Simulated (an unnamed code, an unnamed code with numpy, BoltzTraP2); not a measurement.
## Ca3CO (invented, antiperovskite type): deformation potentials from strained cells

Aim: how do the band edges of Ca3CO (invented, antiperovskite type) move and split under small strains? The cell was relaxed beforehand at this level; its volume lies 14.1 % under that of the starting entry.

Calculated with the unnamed code; DFT PBEsol, scalar-relativistic, plane waves, PAW.

Report form: the programs' logs are mostly left out.

## (1) The structure

It takes space group Pm-3m (No. 221, cubic). Conventional cell: a = 4.471 Å, b = 4.471 Å, c = 4.471 Å, α = 90.00°, β = 90.00°, γ = 90.00°. Nearest to C lie 12 Ca at 3.16 Å. Nearest to O lie 6 Ca at 2.24 Å. Nearest to Ca lie 2 O at 2.24 Å and 8 Ca at 3.16 Å and 4 C at 3.16 Å. Farther neighbours and most contacts between anions are not listed.

## (2) Tighter thresholds

The runs that follow take small differences, which need a base closer to rest than an ordinary relaxation gives.

input.yaml reads:

```yaml
crystal:
  lattice:
    - [4.4709058279, 0.0, 0.0]
    - [0.0, 4.4709058279, 0.0]
    - [0.0, 0.0, 4.4709058279]
  atoms:
    - { symbol: C, position: [0.0, 0.0, 0.0] }
    - { symbol: O, position: [0.5, 0.5, 0.5] }
    - { symbol: Ca, position: [0.5, 0.5, 0.0] }
    - { symbol: Ca, position: [0.5, 0.0, 0.5] }
    - { symbol: Ca, position: [0.0, 0.5, 0.5] }
kpoints:
  mp_grid: { grid: [8, 8, 8] }
hamiltonian:
  xc: pbesol
scf:
  occupations: { method: fixed }
output:
  forces: true
  stress: true
  eigenvalues: true
relax:
  adjacent_minimum: "off"
  f_tol: 0.001
  max_steps: 60
  cell: { stress_tol: 0.01 }
```

Command:

```console
dft run input.yaml --threads 4 --pin off --max-ram 9216MiB --backend cpu --events-out ev --progress --plain --runs-dir out
```

The job ended after 2.8 s (4 threads of Arm Neoverse V2, shared host; peak memory 0.4 GiB).

Little changed from the start: no atom moved by 0.005 Å and no cell edge by 0.1 %.

This step gave:

```
free energy                         : -6189.6937 eV
pressure                            : -0.003570 GPa
energy per atom                     : -1237.9387 eV
volume per atom                     : 17.87 Å³
VBM k                               : 0, 0, 0
CBM k                               : 0, 0, 0
gap on the ground-state mesh        : 0.2953 eV
direct gap on the ground-state mesh : 0.2953 eV
```

## (3) Curvature at the band edges

The curvature is taken from levels at small steps around each extremum, in 13 directions and at two step lengths.

input.yaml, the sections that differ from step 2:

```yaml
scf:
  occupations: { method: gaussian, width: 0.01 }
  n_extra_bands: 11
output:
  eigenvalues: true
  eigenstates:
    kpoints:
      - [0.0, 0.0, 0.0]
      - [0.005692534, 0.0, 0.0]
      - [0.0, 0.005692534, 0.0]
      - [0.0, 0.0, 0.005692534]
      - [0.004025229, 0.004025229, 0.0]
      - [0.004025229, -0.004025229, 0.0]
      - [0.004025229, 0.0, 0.004025229]
      - [0.004025229, 0.0, -0.004025229]
      [... 98 more points cut here ...]
checkpoint:
  read: start.run
  write: ck
  compress: false
  write_wavefunctions: false
  write_every: 100000
# crystal, kpoints, hamiltonian: as in step 2
# relax: removed
```

Elapsed: 3.8 s, on 4 threads; peak memory 0.39 GiB.

Numbers from this step:

```
free energy                     : -6189.6934 eV
gap                             : 0.2953 eV
least direct gap at the extrema : 0.2953 eV
```

Principal masses from central differences at 0.008 and 0.03 1/Å; none where several bands meet, where no mass tensor could be fitted or where the gap at the point is too small for a parabola. Band extrema:

| band | point | k1 | k2 | k3 | valleys in the zone | degeneracy | E - E_VBM (eV) | direct gap there (eV) | m1 (m_e) | m2 (m_e) | m3 (m_e) | DOS mass of one valley (m_e) | conductivity mass (m_e) | non-parabolicity (1/eV) |
| --- | --- | --- | --- | --- | --- | --- | --- | --- | --- | --- | --- | --- | --- | --- |
| conduction | Γ | 0 | 0 | 0 | 1 | 2 | 0.2953 | 0.2953 | - | - | - | - | - | - |
| valence | Γ | 0 | 0 | 0 | 1 | 3 | 0 | 0.2953 | - | - | - | - | - | - |

The refined gap is 0.295 eV, within a few meV of the value on the ground-state mesh. The valence top is threefold here, which spin–orbit coupling would split.

## (4) Strained cell: uniform, +0.5 %

Uniform scaling of the cell gives the volume potentials and the stiffness against it.

The cell differs from the one that the last finished run ended in (a 4.471 → 4.493 Å, b 4.471 → 4.493 Å, c 4.471 → 4.493 Å).

input.yaml reads:

```yaml
crystal:
  lattice:
    - [4.493260357, 0.0, 0.0]
    - [0.0, 4.493260357, 0.0]
    - [0.0, 0.0, 4.493260357]
  atoms:
    - { symbol: C, position: [0.0, 0.0, 0.0] }
    - { symbol: O, position: [0.5, 0.5, 0.5] }
    - { symbol: Ca, position: [0.5, 0.5, 0.0] }
    - { symbol: Ca, position: [0.5, 0.0, 0.5] }
    - { symbol: Ca, position: [0.0, 0.5, 0.5] }
kpoints:
  mp_grid: { grid: [6, 6, 6] }
hamiltonian:
  xc: pbesol
scf:
  occupations: { method: gaussian, width: 0.01 }
  n_extra_bands: 9
output:
  forces: true
  stress: true
  eigenvalues: true
  eigenstates: { kpoints: [[0.0, 0.0, 0.0], [0.0, 0.0, 0.0]] }
  write_potential: true
  volumetric_format: npy
```

The job ended after 1.1 s (4 threads; peak memory 0.37 GiB).

From the run's Fermi level; bands 1 to 20 are filled. Levels at the listed points:

| k1 | k2 | k3 | band 18 (eV) | band 19 (eV) | band 20 (eV) | band 21 (eV) | band 22 (eV) | band 23 (eV) |
| --- | --- | --- | --- | --- | --- | --- | --- | --- |
| 0 | 0 | 0 | -0.1503 | -0.1503 | -0.1503 | 0.1501 | 0.1501 | 0.2934 |
| 0 | 0 | 0 | -0.1503 | -0.1503 | -0.1503 | 0.1501 | 0.1501 | 0.2934 |

The pressure is -1.04 GPa.

The run ends at a pressure of -1.04 GPa.

## (5) Strained cell: uniform, -0.5 %

The same strain reversed: the difference of the two runs gives the linear term.

The cell differs from the one that the last finished run ended in (a 4.493 → 4.449 Å, b 4.493 → 4.449 Å, c 4.493 → 4.449 Å).

input.yaml, as its differences from that of step 4:

```diff
@@ -2,5 +2,5 @@
   lattice:
-    - [4.493260357, 0.0, 0.0]
-    - [0.0, 4.493260357, 0.0]
-    - [0.0, 0.0, 4.493260357]
+    - [4.4485512988, 0.0, 0.0]
+    - [0.0, 4.4485512988, 0.0]
+    - [0.0, 0.0, 4.4485512988]
   atoms:
```

The job ended after 1.1 s (4 threads; peak memory 0.37 GiB; 3.8 s of CPU time).

From the run's Fermi level; bands 1 to 20 are filled. Levels at the listed points:

| k1 | k2 | k3 | band 18 (eV) | band 19 (eV) | band 20 (eV) | band 21 (eV) | band 22 (eV) | band 23 (eV) |
| --- | --- | --- | --- | --- | --- | --- | --- | --- |
| 0 | 0 | 0 | -0.1415 | -0.1415 | -0.1415 | 0.1413 | 0.1413 | 0.3534 |
| 0 | 0 | 0 | -0.1415 | -0.1415 | -0.1415 | 0.1413 | 0.1413 | 0.3534 |

The pressure is 1.08 GPa.

The run ends at a pressure of 1.08 GPa.

## (6) Strained cell: along z, +0.5 %

A stretch along z lowers the symmetry: it can split degenerate edges and shift valleys on the z axis against those on x and y.

The cell differs from the one that the last finished run ended in (a 4.449 → 4.471 Å, b 4.449 → 4.471 Å, c 4.449 → 4.493 Å).

input.yaml, as its differences from that of step 5:

```diff
@@ -2,5 +2,5 @@
   lattice:
-    - [4.4485512988, 0.0, 0.0]
-    - [0.0, 4.4485512988, 0.0]
-    - [0.0, 0.0, 4.4485512988]
+    - [4.4709058279, 0.0, 0.0]
+    - [0.0, 4.4709058279, 0.0]
+    - [0.0, 0.0, 4.493260357]
   atoms:
```

It took 1.9 s on 4 threads; peak memory 0.4 GiB.

From the run's Fermi level; bands 1 to 20 are filled. Levels at the listed points:

| k1 | k2 | k3 | band 18 (eV) | band 19 (eV) | band 20 (eV) | band 21 (eV) | band 22 (eV) | band 23 (eV) |
| --- | --- | --- | --- | --- | --- | --- | --- | --- |
| 0 | 0 | 0 | -0.1602 | -0.1336 | -0.1336 | 0.1333 | 0.1674 | 0.3601 |
| 0 | 0 | 0 | -0.1602 | -0.1336 | -0.1336 | 0.1333 | 0.1674 | 0.3601 |

The run ends at a pressure of -0.36 GPa.

## (7) Strained cell: along z, -0.5 %

The cell differs from the one that the last finished run ended in (c 4.493 → 4.449 Å).

input.yaml, as its differences from that of step 6:

```diff
@@ -4,3 +4,3 @@
     - [0.0, 4.4709058279, 0.0]
-    - [0.0, 0.0, 4.493260357]
+    - [0.0, 0.0, 4.4485512988]
   atoms:
```

It took 1.9 s on 4 threads; peak memory 0.4 GiB; 6.7 s of CPU time.

From the run's Fermi level; bands 1 to 20 are filled. Levels at the listed points:

| k1 | k2 | k3 | band 18 (eV) | band 19 (eV) | band 20 (eV) | band 21 (eV) | band 22 (eV) | band 23 (eV) |
| --- | --- | --- | --- | --- | --- | --- | --- | --- |
| 0 | 0 | 0 | -0.1546 | -0.1546 | -0.1277 | 0.1277 | 0.1552 | 0.3577 |
| 0 | 0 | 0 | -0.1546 | -0.1546 | -0.1277 | 0.1277 | 0.1552 | 0.3577 |

The run ends at a pressure of 0.35 GPa.

## (8) Strained cell: shear along [111], +0.5 %

A shear along [111] gives the trigonal potential and C44.

The cell differs from the one that the last finished run ended in (c 4.449 → 4.471 Å, α 90.0 → 89.4°, β 90.0 → 89.4°, γ 90.0 → 89.4°).

input.yaml, as its differences from that of step 7:

```diff
@@ -2,5 +2,5 @@
   lattice:
-    - [4.4709058279, 0.0, 0.0]
-    - [0.0, 4.4709058279, 0.0]
-    - [0.0, 0.0, 4.4485512988]
+    - [4.4709058279, 0.0223545291, 0.0223545291]
+    - [0.0223545291, 4.4709058279, 0.0223545291]
+    - [0.0223545291, 0.0223545291, 4.4709058279]
   atoms:
```

Elapsed: 1.6 s, on 4 threads; peak memory 0.39 GiB.

From the run's Fermi level; bands 1 to 20 are filled. Levels at the listed points:

| k1 | k2 | k3 | band 18 (eV) | band 19 (eV) | band 20 (eV) | band 21 (eV) | band 22 (eV) | band 23 (eV) |
| --- | --- | --- | --- | --- | --- | --- | --- | --- |
| 0 | 0 | 0 | -0.1525 | -0.1439 | -0.1439 | 0.1439 | 0.1439 | 0.2733 |
| 0 | 0 | 0 | -0.1525 | -0.1439 | -0.1439 | 0.1439 | 0.1439 | 0.2733 |

The run ends at a pressure of -0.01 GPa.

## (9) Strained cell: shear along [111], -0.5 %

The cell differs from the one that the last finished run ended in (α 89.4 → 90.6°, β 89.4 → 90.6°, γ 89.4 → 90.6°).

input.yaml, as its differences from that of step 8:

```diff
@@ -2,5 +2,5 @@
   lattice:
-    - [4.4709058279, 0.0223545291, 0.0223545291]
-    - [0.0223545291, 4.4709058279, 0.0223545291]
-    - [0.0223545291, 0.0223545291, 4.4709058279]
+    - [4.4709058279, -0.0223545291, -0.0223545291]
+    - [-0.0223545291, 4.4709058279, -0.0223545291]
+    - [-0.0223545291, -0.0223545291, 4.4709058279]
   atoms:
```

Run time: 1.6 s. Hardware: 4 threads; peak memory 0.39 GiB; 5.6 s of CPU time.

From the run's Fermi level; bands 1 to 20 are filled. Levels at the listed points:

| k1 | k2 | k3 | band 18 (eV) | band 19 (eV) | band 20 (eV) | band 21 (eV) | band 22 (eV) | band 23 (eV) |
| --- | --- | --- | --- | --- | --- | --- | --- | --- |
| 0 | 0 | 0 | -0.1518 | -0.1518 | -0.1416 | 0.1419 | 0.1419 | 0.3249 |
| 0 | 0 | 0 | -0.1518 | -0.1518 | -0.1416 | 0.1419 | 0.1419 | 0.3249 |

The run ends at a pressure of -0.01 GPa.

## (10) Deformation potentials

Levels of different cells share no zero. Differences between bands need none; single edges are taken against the potential at the nuclei and a deep semicore band.

This step: DFT PBEsol, scalar-relativistic, plane waves, PAW (unnamed code with numpy post-processing).

Numbers from this step:

| Item | Value |
| --- | --- |
| bulk modulus | 70.5 GPa |
| conduction volume potential | 2.676 eV, from the deepest semicore band |
| valence volume potential | 2.09 eV, from the deepest semicore band |
| C11 | 177 GPa |
| C12 | 17.3 GPa |
| C44 | 42.5 GPa |
| shear deformation potential b | -1.787 eV (Bir-Pikus, valence band at Γ) |
| shear deformation potential d | -0.362 eV (Bir-Pikus, valence band at Γ) |
| effective acoustic potentials | 2.68, 3.57 eV, electrons and holes, as the scattering model takes them: the volume part, with a shear part where a uniaxial potential or b and d were obtained; below cubic symmetry the r.m.s. over the strain directions that were run, each counted once |
| volume deformation potential of the gap | 0.586 eV, dE_gap/dlnV |
| pressure coefficient of the gap | -8.3 meV/GPa |

Central differences at +-0.005; hydro per unit volume strain; trig: xy = yz = xz; mean over a degenerate set; potential at the nuclei: smooth potential under a Gaussian of 0.2 Å, mean over atoms; neither reference gives absolute potentials. Deformation, by row:

| strain | band | point | kx (Å⁻¹) | ky (Å⁻¹) | kz (Å⁻¹) | dE/d(strain), from the electrostatic potential at the nuclei (eV) | the same from the deepest semicore band (eV) | lowest branch less the mean (eV) | highest branch less the mean (eV) |
| --- | --- | --- | --- | --- | --- | --- | --- | --- | --- |
| hydro | conduction | Γ | 0 | 0 | 0 | 2.773 | 2.676 | 0 | 0 |
| hydro | valence | Γ | 0 | 0 | 0 | 2.188 | 2.09 | 0 | 0 |
| zz | conduction | Γ | 0 | 0 | 0 | 2.765 | 2.664 | -3.08 | 3.08 |
| zz | valence | Γ | 0 | 0 | 0 | 2.197 | 2.096 | -3.575 | 1.787 |
| trig | conduction | Γ | 0 | 0 | 0 | 0.051 | 0.049 | 0 | 0 |
| trig | valence | Γ | 0 | 0 | 0 | 0.018 | 0.016 | -1.253 | 0.627 |

One per cent more volume, by uniform scaling, moves the gap of 0.30 eV by +6 meV.

## (11) What came out

```json
{"bulk modulus": "70.5 GPa", "conduction volume potential": "2.676 eV, from the deepest semicore band", "valence volume potential": "2.09 eV, from the deepest semicore band", "C11": "177 GPa", "C12": "17.3 GPa", "C44": "42.5 GPa", "shear deformation potential b": "-1.787 eV (Bir-Pikus, valence band at Γ)", "shear deformation potential d": "-0.362 eV (Bir-Pikus, valence band at Γ)", "effective acoustic potentials": "2.68, 3.57 eV, electrons and holes, as the scattering model takes them: the volume part, with a shear part where a uniaxial potential or b and d were obtained; below cubic symmetry the r.m.s. over the strain directions that were run, each counted once", "volume deformation potential of the gap": "0.586 eV, dE_gap/dlnV", "pressure coefficient of the gap": "-8.3 meV/GPa"}
```

What this shows: The gap changes by 0.59 eV per unit of uniform volume strain, and by -8 meV per GPa of hydrostatic pressure. Uniform shrinking of the cell narrows the gap. Differences between bands need no reference. Shifts of a single edge depend on the reference, and neither one used here is absolute. The structure was built on a prototype and is not known to exist; its stability against other structures was not tested. A zone-centre mode is imaginary: this structure is unstable and would distort. Without spin–orbit coupling the valence top is threefold; the coupling would split off one band and change the heavy-hole masses.

[Launcher and loader lines and one remark on files are left out of these logs.]

[Logs are printed without paths, hosts, clocks, repeated set-up lines and the standing remarks that a program may print on its own settings, such as how far it seeks lower states.]

[Hosts, paths, dates, database ids (printed as entryN), source tags and the programs' standing remarks are cut or masked in the printed files.]
